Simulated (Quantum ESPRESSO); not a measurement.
# puckered SnS, 1 layer, stepped through biaxial strain, part 3 of 7

What law, if any, do the results for puckered SnS, 1 layer follow against biaxial strain?

Quantum ESPRESSO 7.5; plane-wave DFT, PBE, GBRV ultrasoft pseudopotentials.

So far. Step 2 (Variable-cell relaxation of the reference):  The last row is no step: it is a fresh SCF in the final cell with a new plane-wave basis, +23 meV from the row before, a sign that the cell is biased by the basis (Pulay stress). Step 3 (Relaxing the ions, -4 %): The relaxation lowers the energy by 24 meV an atom.

### 5. Potential by pp.x, -4 %

plot_num = 11 writes the bare and Hartree potential, from which vacuum levels or, in a crystal, the mean potential are read.

m0.pot.in reads:

```
&inputpp
  prefix = 'm0.scf'
  outdir = './out'
  filplot = 'm0.pot.dat'
  plot_num = 11
/
```

Run with:

```
$ OMP_NUM_THREADS=1 mpirun -n 4 pp.x -in m0.pot.in > m0.pot.out
```

The log of the run:

```text
[banner, memory and clock lines left out]
Program POST-PROC v.7.5 starts

          URL

     ./out/m0.scf.save/

     IMPORTANT: XC functional enforced from input :
     Exchange-correlation= PBE
                           (   1   4   3   4   0   0   0)
     Any further DFT definition will be discarded
     Please, verify this is what you really want

     negative rho (up, down):  4.236E-05 0.000E+00

     Calling punch_plot, plot_num =  11
     Writing data to file  m0.pot.dat
     Message from routine chdens:
     namelist plot not found or invalid, exiting
```

Run time: 0.98 s. Hardware: 4 MPI ranks of Arm Neoverse V2, shared host; peak memory 0.1 GiB.

Numbers from this step:

- slope of the potential above: 2.20e-4 eV/Å
- upper vacuum line continued to the top atoms, over the valence top: 4.319 eV
- slope of the potential below: -1.59e-4 eV/Å
- lower vacuum line continued to the bottom atoms, over the valence top: 4.319 eV
- vacuum level at the upper face over the valence top of the mesh: 4.320 eV
- vacuum level at the lower face over the valence top of the mesh: 4.320 eV

Electrostatic potential energy of an electron; zero at the highest filled level of the SCF mesh. The potential energy, planar mean by z:

| z (Å) | potential energy, planar mean (eV) |
| --- | --- |
| 0 | 4.32 |
| 1 | 4.32 |
| 2 | 4.32 |
| 3 | 4.32 |
| 4 | 4.31 |
| 5 | 4.21 |
| 6 | 2.89 |
| 7 | -8.74 |
| 8 | -9.64 |
| 9 | 1.38 |
| 10 | -14.6 |
| 11 | -3.16 |
| 12 | 3.76 |
| 13 | 4.28 |
| 14 | 4.32 |
| 15 | 4.32 |
| 16 | 4.32 |
| 17 | 4.32 |

### 6. Bands along a path, -4 %

Bands along a path place the edges.

m0.bands.in reads:

```
&control
  prefix = 'm0.bands'
  outdir = './out'
  pseudo_dir = './pseudo'
  calculation = 'bands'
/
&system
  ibrav = 0
  nat = 4
  ntyp = 2
  ecutwfc = 40
  ecutrho = 200
  occupations = 'smearing'
  smearing = 'fd'
  degauss = 0.002
  nbnd = 26
/
&electrons
  conv_thr = 1e-07
  mixing_beta = 0.4
  electron_maxstep = 120
  mixing_mode = 'plain'
/
ATOMIC_SPECIES
  Sn  118.7100  sn_pbe_v1.4.uspp.F.UPF
  S   32.0600  s_pbe_v1.4.uspp.F.UPF
CELL_PARAMETERS angstrom
  4.03811104224000 0.00000000000000 0.00000000000000
  0.00000000000000 3.88487635776000 0.00000000000000
  0.00000000000000 0.00000000000000 17.63760000000000
ATOMIC_POSITIONS crystal
  Sn  0.003517218800 0.000000000000 0.410868449100
  S   0.496482781200 0.500000000000 0.441827772200
  S   0.996482781200 0.000000000000 0.558172227800
  Sn  0.503517218800 0.500000000000 0.589131550900
K_POINTS crystal_b
5
  0.0000000000 0.0000000000 0.0000000000 12
  0.5000000000 0.0000000000 0.0000000000 12
  0.5000000000 0.5000000000 0.0000000000 12
  0.0000000000 0.5000000000 0.0000000000 12
  0.0000000000 0.0000000000 0.0000000000 1
```

Run with:

```
$ cp -r out/m0.scf.save out/m0.bands.save
$ cp out/m0.scf.xml out/m0.bands.xml
$ OMP_NUM_THREADS=1 mpirun -n 4 pw.x -nk 4 -in m0.bands.in > m0.bands.out
```

The log of the run:

```text
[banner, memory and clock lines left out]
Program PWSCF v.7.5 starts

          URL

     Atomic positions and unit cell read from directory:
     ./out/m0.bands.save/

     Message from routine setup:
     using ibrav=0 with symmetry is DISCOURAGED, use correct ibrav instead

     G-vector sticks info

     bravais-lattice index     =            0
     lattice parameter (alat)  =       7.6309  a.u.
     unit-cell volume          =    1867.2031 (a.u.)^3
     number of atoms/cell      =            4
     number of atomic types    =            2
     number of electrons       =        40.00
     number of Kohn-Sham states=           26
     kinetic-energy cutoff     =      40.0000  Ry
     charge density cutoff     =     200.0000  Ry
     Exchange-correlation=  SLA  PW   PBX  PBC
                           (   1   4   3   4   0   0   0)

     celldm(1)=   7.630924  celldm(2)=   0.000000  celldm(3)=   0.000000
     celldm(4)=   0.000000  celldm(5)=   0.000000  celldm(6)=   0.000000

     crystal axes: (cart. coord. in units of alat)
               a(1) = (   1.000000   0.000000   0.000000 )
               a(2) = (   0.000000   0.962053   0.000000 )
               a(3) = (   0.000000   0.000000   4.367785 )

     reciprocal axes: (cart. coord. in units 2 pi/alat)
               b(1) = (  1.000000  0.000000  0.000000 )
               b(2) = (  0.000000  1.039444  0.000000 )
               b(3) = (  0.000000  0.000000  0.228949 )

     PseudoPot. # 1 for Sn read from file:
     ./pseudo/sn_pbe_v1.4.uspp.F.UPF
     Pseudo is Ultrasoft + core correction, Zval = 14.0
     Generated by new atomic code, or converted to UPF format
     Using radial grid of  891 points,  6 beta functions with:
                l(1) =   0
                l(2) =   0
                l(3) =   1
                l(4) =   1
                l(5) =   2
                l(6) =   2
     Q(r) pseudized with  8 coefficients,  rinner =    1.350   1.350   1.350
                                                       1.350   1.350

     PseudoPot. # 2 for S  read from file:
     ./pseudo/s_pbe_v1.4.uspp.F.UPF
     Pseudo is Ultrasoft + core correction, Zval =  6.0
     Generated by new atomic code, or converted to UPF format
     Using radial grid of  907 points,  6 beta functions with:
                l(1) =   0
                l(2) =   0
                l(3) =   1
                l(4) =   1
                l(5) =   2
                l(6) =   2
     Q(r) pseudized with  8 coefficients,  rinner =    1.300   1.300   1.300
                                                       1.300   1.300

     atomic species   valence    mass     pseudopotential
     Sn               14.00   118.71000     Sn( 1.00)
     S                 6.00    32.06000     S ( 1.00)

      4 Sym. Ops. (no inversion) found ( 2 have fractional translation)

   Cartesian axes

     site n.     atom                  positions (alat units)
         1        Sn     tau(   1) = (   0.0035172   0.0000000   1.7945850  )
         2        S      tau(   2) = (   0.4964828   0.4810264   1.9298086  )
         3        S      tau(   3) = (   0.9964828   0.0000000   2.4379762  )
         4        Sn     tau(   4) = (   0.5035172   0.4810264   2.5731998  )

     number of k points=    49  Fermi-Dirac smearing, width (Ry)=  0.0020
                       cart. coord. in units 2pi/alat
        k(    1) = (   0.0000000   0.0000000   0.0000000), wk =   0.0408163
        k(    2) = (   0.0416667   0.0000000   0.0000000), wk =   0.0408163
        k(    3) = (   0.0833333   0.0000000   0.0000000), wk =   0.0408163
        k(    4) = (   0.1250000   0.0000000   0.0000000), wk =   0.0408163
        k(    5) = (   0.1666667   0.0000000   0.0000000), wk =   0.0408163
        k(    6) = (   0.2083333   0.0000000   0.0000000), wk =   0.0408163
        k(    7) = (   0.2500000   0.0000000   0.0000000), wk =   0.0408163
        k(    8) = (   0.2916667   0.0000000   0.0000000), wk =   0.0408163
        k(    9) = (   0.3333333   0.0000000   0.0000000), wk =   0.0408163
        k(   10) = (   0.3750000   0.0000000   0.0000000), wk =   0.0408163
        k(   11) = (   0.4166667   0.0000000   0.0000000), wk =   0.0408163
        k(   12) = (   0.4583333   0.0000000   0.0000000), wk =   0.0408163
        k(   13) = (   0.5000000   0.0000000   0.0000000), wk =   0.0408163
        k(   14) = (   0.5000000   0.0433102   0.0000000), wk =   0.0408163
        k(   15) = (   0.5000000   0.0866203   0.0000000), wk =   0.0408163
        k(   16) = (   0.5000000   0.1299305   0.0000000), wk =   0.0408163
        k(   17) = (   0.5000000   0.1732407   0.0000000), wk =   0.0408163
        k(   18) = (   0.5000000   0.2165508   0.0000000), wk =   0.0408163
        k(   19) = (   0.5000000   0.2598610   0.0000000), wk =   0.0408163
        k(   20) = (   0.5000000   0.3031711   0.0000000), wk =   0.0408163
        k(   21) = (   0.5000000   0.3464813   0.0000000), wk =   0.0408163
        k(   22) = (   0.5000000   0.3897915   0.0000000), wk =   0.0408163
        k(   23) = (   0.5000000   0.4331016   0.0000000), wk =   0.0408163
        k(   24) = (   0.5000000   0.4764118   0.0000000), wk =   0.0408163
        k(   25) = (   0.5000000   0.5197220   0.0000000), wk =   0.0408163
        k(   26) = (   0.4583333   0.5197220   0.0000000), wk =   0.0408163
        k(   27) = (   0.4166667   0.5197220   0.0000000), wk =   0.0408163
        k(   28) = (   0.3750000   0.5197220   0.0000000), wk =   0.0408163
        k(   29) = (   0.3333333   0.5197220   0.0000000), wk =   0.0408163
        k(   30) = (   0.2916667   0.5197220   0.0000000), wk =   0.0408163
        k(   31) = (   0.2500000   0.5197220   0.0000000), wk =   0.0408163
        k(   32) = (   0.2083333   0.5197220   0.0000000), wk =   0.0408163
        k(   33) = (   0.1666667   0.5197220   0.0000000), wk =   0.0408163
        k(   34) = (   0.1250000   0.5197220   0.0000000), wk =   0.0408163
        k(   35) = (   0.0833333   0.5197220   0.0000000), wk =   0.0408163
        k(   36) = (   0.0416667   0.5197220   0.0000000), wk =   0.0408163
        k(   37) = (   0.0000000   0.5197220   0.0000000), wk =   0.0408163
        k(   38) = (   0.0000000   0.4764118   0.0000000), wk =   0.0408163
        k(   39) = (   0.0000000   0.4331016   0.0000000), wk =   0.0408163
        k(   40) = (   0.0000000   0.3897915   0.0000000), wk =   0.0408163
        k(   41) = (   0.0000000   0.3464813   0.0000000), wk =   0.0408163
        k(   42) = (   0.0000000   0.3031711   0.0000000), wk =   0.0408163
        k(   43) = (   0.0000000   0.2598610   0.0000000), wk =   0.0408163
        k(   44) = (   0.0000000   0.2165508   0.0000000), wk =   0.0408163
[...]
4.6051   4.6051

          k = 0.5000 0.4764 0.0000 (  7972 PWs)   bands (ev):

   -21.1018 -21.1018 -21.0425 -21.0425 -21.0210 -21.0210 -21.0020 -21.0020
   -20.9992 -20.9992 -12.0058 -12.0058  -5.8670  -5.8670  -5.2538  -5.2538
    -3.5097  -3.5097  -1.8295  -1.8295   3.6156   3.6156   3.9278   3.9278
     4.4692   4.4692

          k = 0.5000 0.5197 0.0000 (  7964 PWs)   bands (ev):

   -21.1024 -21.1024 -21.0420 -21.0420 -21.0212 -21.0212 -21.0016 -21.0016
   -20.9993 -20.9993 -11.9958 -11.9958  -5.7593  -5.7593  -5.3547  -5.3547
    -3.5791  -3.5791  -1.8197  -1.8197   3.7362   3.7362   3.8637   3.8637
     4.4046   4.4046

          k = 0.4583 0.5197 0.0000 (  7962 PWs)   bands (ev):

   -21.1019 -21.1019 -21.0423 -21.0423 -21.0212 -21.0212 -21.0018 -21.0018
   -20.9992 -20.9992 -12.0042 -12.0042  -5.8502  -5.8502  -5.2678  -5.2678
    -3.5169  -3.5169  -1.8277  -1.8277   3.6587   3.6587   3.8668   3.8668
     4.4742   4.4742

          k = 0.4167 0.5197 0.0000 (  7966 PWs)   bands (ev):

   -21.1006 -21.1006 -21.0432 -21.0432 -21.0210 -21.0210 -21.0024 -21.0024
   -20.9991 -20.9991 -12.0286 -12.0286  -6.0301  -6.0301  -5.0913  -5.0913
    -3.3408  -3.3408  -1.8502  -1.8502   3.4676   3.4676   3.8977   3.8977
     4.6098   4.6098

          k = 0.3750 0.5197 0.0000 (  7950 PWs)   bands (ev):

   -21.0985 -21.0985 -21.0447 -21.0447 -21.0208 -21.0208 -21.0031 -21.0031
   -20.9989 -20.9989 -12.0667 -12.0667  -6.2294  -6.2294  -4.8759  -4.8759
    -3.0760  -3.0760  -1.8823  -1.8823   3.2314   3.2314   3.9365   3.9365
     4.7339   4.7339

          k = 0.3333 0.5197 0.0000 (  7950 PWs)   bands (ev):

   -21.0957 -21.0957 -21.0468 -21.0468 -21.0207 -21.0207 -21.0038 -21.0038
   -20.9987 -20.9987 -12.1151 -12.1151  -6.4267  -6.4267  -4.6256  -4.6256
    -2.7539  -2.7539  -1.9136  -1.9136   2.9754   2.9754   3.9465   3.9465
     4.8178   4.8178

          k = 0.2917 0.5197 0.0000 (  7950 PWs)   bands (ev):

   -21.0924 -21.0924 -21.0492 -21.0492 -21.0206 -21.0206 -21.0044 -21.0044
   -20.9986 -20.9986 -12.1699 -12.1699  -6.6119  -6.6119  -4.3403  -4.3403
    -2.4245  -2.4245  -1.9103  -1.9103   2.7049   2.7049   3.8902   3.8902
     4.8559   4.8559

          k = 0.2500 0.5197 0.0000 (  7942 PWs)   bands (ev):

   -21.0889 -21.0889 -21.0519 -21.0519 -21.0208 -21.0208 -21.0048 -21.0048
   -20.9985 -20.9985 -12.2269 -12.2269  -6.7791  -6.7791  -4.0230  -4.0230
    -2.2247  -2.2247  -1.7489  -1.7489   2.4201   2.4201   3.7560   3.7560
     4.8360   4.8360

          k = 0.2083 0.5197 0.0000 (  7946 PWs)   bands (ev):

   -21.0853 -21.0853 -21.0546 -21.0546 -21.0211 -21.0211 -21.0049 -21.0049
   -20.9984 -20.9984 -12.2822 -12.2822  -6.9245  -6.9245  -3.6812  -3.6812
    -2.1960  -2.1960  -1.4031  -1.4031   2.1261   2.1261   3.5699   3.5699
     4.7251   4.7251

          k = 0.1667 0.5197 0.0000 (  7950 PWs)   bands (ev):

   -21.0819 -21.0819 -21.0573 -21.0573 -21.0216 -21.0216 -21.0049 -21.0049
   -20.9983 -20.9983 -12.3323 -12.3323  -7.0457  -7.0457  -3.3294  -3.3294
    -2.2029  -2.2029  -1.0320  -1.0320   1.8464   1.8464   3.3679   3.3679
     4.5022   4.5022

          k = 0.1250 0.5197 0.0000 (  7960 PWs)   bands (ev):

   -21.0790 -21.0790 -21.0596 -21.0596 -21.0221 -21.0221 -21.0047 -21.0047
   -20.9982 -20.9982 -12.3743 -12.3743  -7.1412  -7.1412  -2.9971  -2.9971
    -2.1883  -2.1883  -0.7306  -0.7306   1.6382   1.6382   3.1674   3.1674
     4.1966   4.1966

          k = 0.0833 0.5197 0.0000 (  7990 PWs)   bands (ev):

   -21.0766 -21.0766 -21.0614 -21.0614 -21.0225 -21.0225 -21.0046 -21.0046
   -20.9982 -20.9982 -12.4059 -12.4059  -7.2101  -7.2101  -2.7428  -2.7428
    -2.1089  -2.1089  -0.5816  -0.5816   1.5853   1.5853   2.9581   2.9581
     3.8857   3.8857

          k = 0.0417 0.5197 0.0000 (  7994 PWs)   bands (ev):

   -21.0752 -21.0752 -21.0625 -21.0625 -21.0229 -21.0229 -21.0044 -21.0044
   -20.9982 -20.9982 -12.4255 -12.4255  -7.2516  -7.2516  -2.6174  -2.6174
    -1.9624  -1.9624  -0.5919  -0.5919   1.7015   1.7015   2.7306   2.7306
     3.6647   3.6647

          k = 0.0000 0.5197 0.0000 (  7994 PWs)   bands (ev):

   -21.0746 -21.0746 -21.0629 -21.0629 -21.0230 -21.0230 -21.0044 -21.0044
   -20.9981 -20.9981 -12.4321 -12.4321  -7.2654  -7.2654  -2.5862  -2.5862
    -1.8798  -1.8798  -0.6294  -0.6294   1.8073   1.8073   2.5982   2.5982
     3.5887   3.5887

          k = 0.0000 0.4764 0.0000 (  7960 PWs)   bands (ev):

   -21.0745 -21.0741 -21.0636 -21.0630 -21.0242 -21.0215 -21.0055 -21.0037
   -20.9991 -20.9973 -12.5893 -12.2891  -7.4068  -7.0701  -2.7862  -2.4195
    -2.0609  -1.7312  -0.8306  -0.3954   1.5583   2.1017   2.4608   2.8192
     3.2618   3.9141

          k = 0.0000 0.4331 0.0000 (  7974 PWs)   bands (ev):

   -21.0739 -21.0731 -21.0650 -21.0637 -21.0254 -21.0199 -21.0070 -21.0035
   -21.0001 -20.9966 -12.7535 -12.1668  -7.4891  -6.8274  -2.9967  -2.3257
    -2.2552  -1.6283  -0.9508  -0.1876   1.3976   2.4061   2.4206   2.9615
     3.1145   4.1908

          k = 0.0000 0.3898 0.0000 (  7941 PWs)   bands (ev):

   -21.0727 -21.0715 -21.0670 -21.0652 -21.0265 -21.0181 -21.0087 -21.0036
   -21.0011 -20.9960 -12.9182 -12.0703  -7.5100  -6.5446  -3.2041  -2.4719
    -2.3126  -1.5781  -0.9576  -0.0853   1.3933   2.4838   2.5170   2.9023
     3.4559   4.3260

          k = 0.0000 0.3465 0.0000 (  7959 PWs)   bands (ev):

   -21.0711 -21.0698 -21.0693 -21.0673 -21.0278 -21.0164 -21.0102 -21.0039
   -21.0022 -20.9955 -13.0777 -12.0018  -7.4715  -6.2292  -3.4005  -2.6729
    -2.3968  -1.5780  -0.8645  -0.1335   1.5820   2.2973   2.6460   3.2056
     3.8398   4.2724

          k = 0.0000 0.3032 0.0000 (  7987 PWs)   bands (ev):

   -21.0727 -21.0701 -21.0692 -21.0672 -21.0295 -21.0149 -21.0114 -21.0041
   -21.0032 -20.9950 -13.2272 -11.9599  -7.3803  -5.8893  -3.5803  -2.8633
    -2.5247  -1.6172  -0.7168  -0.2904   1.9128   2.0574   2.8936   3.5543
     4.1255   4.2496

          k = 0.0000 0.2599 0.0000 (  7985 PWs)   bands (ev):

   -21.0761 -21.0732 -21.0672 -21.0648 -21.0314 -21.0140 -21.0120 -21.0041
   -21.0039 -20.9946 -13.3629 -11.9405  -7.2478  -5.5340  -3.7390  -3.0368
    -2.6638  -1.6814  -0.5532  -0.5000   1.8391   2.3185   3.2071   3.8867
     3.9667   4.6691

          k = 0.0000 0.2166 0.0000 (  7989 PWs)   bands (ev):

   -21.0796 -21.0765 -21.0651 -21.0623 -21.0333 -21.0137 -21.0121 -21.0050
   -21.0030 -20.9942 -13.4820 -11.9378  -7.0891  -5.1747  -3.8725  -3.1891
    -2.7960  -1.7563  -0.7325  -0.3969   1.6489   2.7488   3.5640   3.8386
     4.1555   5.0511

          k = 0.0000 0.1732 0.0000 (  7989 PWs)   bands (ev):

   -21.0831 -21.0797 -21.0631 -21.0601 -21.0352 -21.0139 -21.0119 -21.0058
   -21.0017 -20.9939 -13.5821 -11.9454  -6.9217  -4.8287  -3.9737  -3.3171
    -2.9117  -1.8306  -0.9727  -0.2612   1.4892   3.1274   3.8010   3.9442
     4.2873   4.9100

          k = 0.0000 0.1299 0.0000 (  7993 PWs)   bands (ev):

   -21.0861 -21.0826 -21.0615 -21.0581 -21.0368 -21.0142 -21.0116 -21.0064
   -21.0005 -20.9937 -13.6615 -11.9574  -6.7643  -4.5313  -4.0231  -3.4187
    -3.0059  -1.8958  -1.2081  -0.1534   1.3618   3.2936   4.0043   4.2434
     4.3113   4.7853

          k = 0.0000 0.0866 0.0000 (  7999 PWs)   bands (ev):

   -21.0885 -21.0849 -21.0602 -21.0566 -21.0380 -21.0146 -21.0113 -21.0069
   -20.9994 -20.9935 -13.7191 -11.9693  -6.6351  -4.3598  -3.9677  -3.4923
    -3.0754  -1.9461  -1.4198  -0.0763   1.2687   3.2912   4.1098   4.3600
     4.6289   4.7031

          k = 0.0000 0.0433 0.0000 (  8021 PWs)   bands (ev):

   -21.0901 -21.0863 -21.0594 -21.0556 -21.0388 -21.0148 -21.0110 -21.0072
   -20.9987 -20.9935 -13.7539 -11.9777  -6.5501  -4.3220  -3.8373  -3.5369
    -3.1180  -1.9777  -1.5762  -0.0306   1.2117   3.2646   3.9955   4.5675
     4.6560   4.8372

          k = 0.0000 0.0000 0.0000 (  8019 PWs)   bands (ev):

   -21.0906 -21.0868 -21.0591 -21.0553 -21.0390 -21.0149 -21.0109 -21.0073
   -20.9985 -20.9934 -13.7656 -11.9808  -6.5205  -4.3197  -3.7758  -3.5518
    -3.1323  -1.9885  -1.6357  -0.0155   1.1925   3.2534   3.9529   4.5859
     4.6405   4.9355

     XML data file, pseudopotentials, collected wavefunctions

                                        0.00s GPU  (     867 calls)
```

It took 47 s on 4 MPI ranks; peak memory 0.4 GiB; 3.1 min of CPU time.

Read from the output:

| Property | Result |
| --- | --- |
| valence top, on the run's zero | 0.06738 eV |
| conduction bottom, on the run's zero | 1.193 eV |

Band numbers count within the set of bands kept for display. Electronic bands along the path, in eV, zero at the highest filled level of the SCF mesh; v1 is the highest filled band, c1 the lowest empty one:

```csv
point,v4,v3,v2,v1,c1,c2,c3,c4
Γ,-3.20,-2.06,-1.70,-0.08,1.13,3.19,3.89,4.52
halfway,-2.73,-1.47,-0.70,-0.48,1.79,2.45,3.41,3.88
X,-1.71,-1.71,-0.54,-0.54,2.17,2.17,2.91,2.91
halfway,-2.30,-2.30,-1.70,-1.70,2.41,2.41,3.98,3.98
S,-3.65,-3.65,-1.89,-1.89,3.67,3.67,3.80,3.80
halfway,-2.29,-2.29,-1.82,-1.82,2.35,2.35,3.69,3.69
Y,-1.95,-1.95,-0.70,-0.70,1.74,1.74,2.53,2.53
halfway,-2.73,-1.75,-0.62,-0.57,1.77,2.25,3.14,3.82
Γ,-3.20,-2.06,-1.70,-0.08,1.13,3.19,3.89,4.52
```

Along this path the valence top lies near X and the conduction bottom at Γ.

(Continued in part 4 of 7.)

[Logs are printed without paths, hosts, clocks, repeated set-up lines and the standing remarks that a program may print on its own settings, such as how far it seeks lower states.]

[Hosts, paths, dates, database ids (printed as entryN), source tags and the programs' standing remarks are cut or masked in the printed files.]

[Maps of the electrostatic potential energy from the unnamed code leave out the sawtooth potential of an applied field or a dipole correction, so their vacuum need not be flat; planar profiles and work functions include it.]
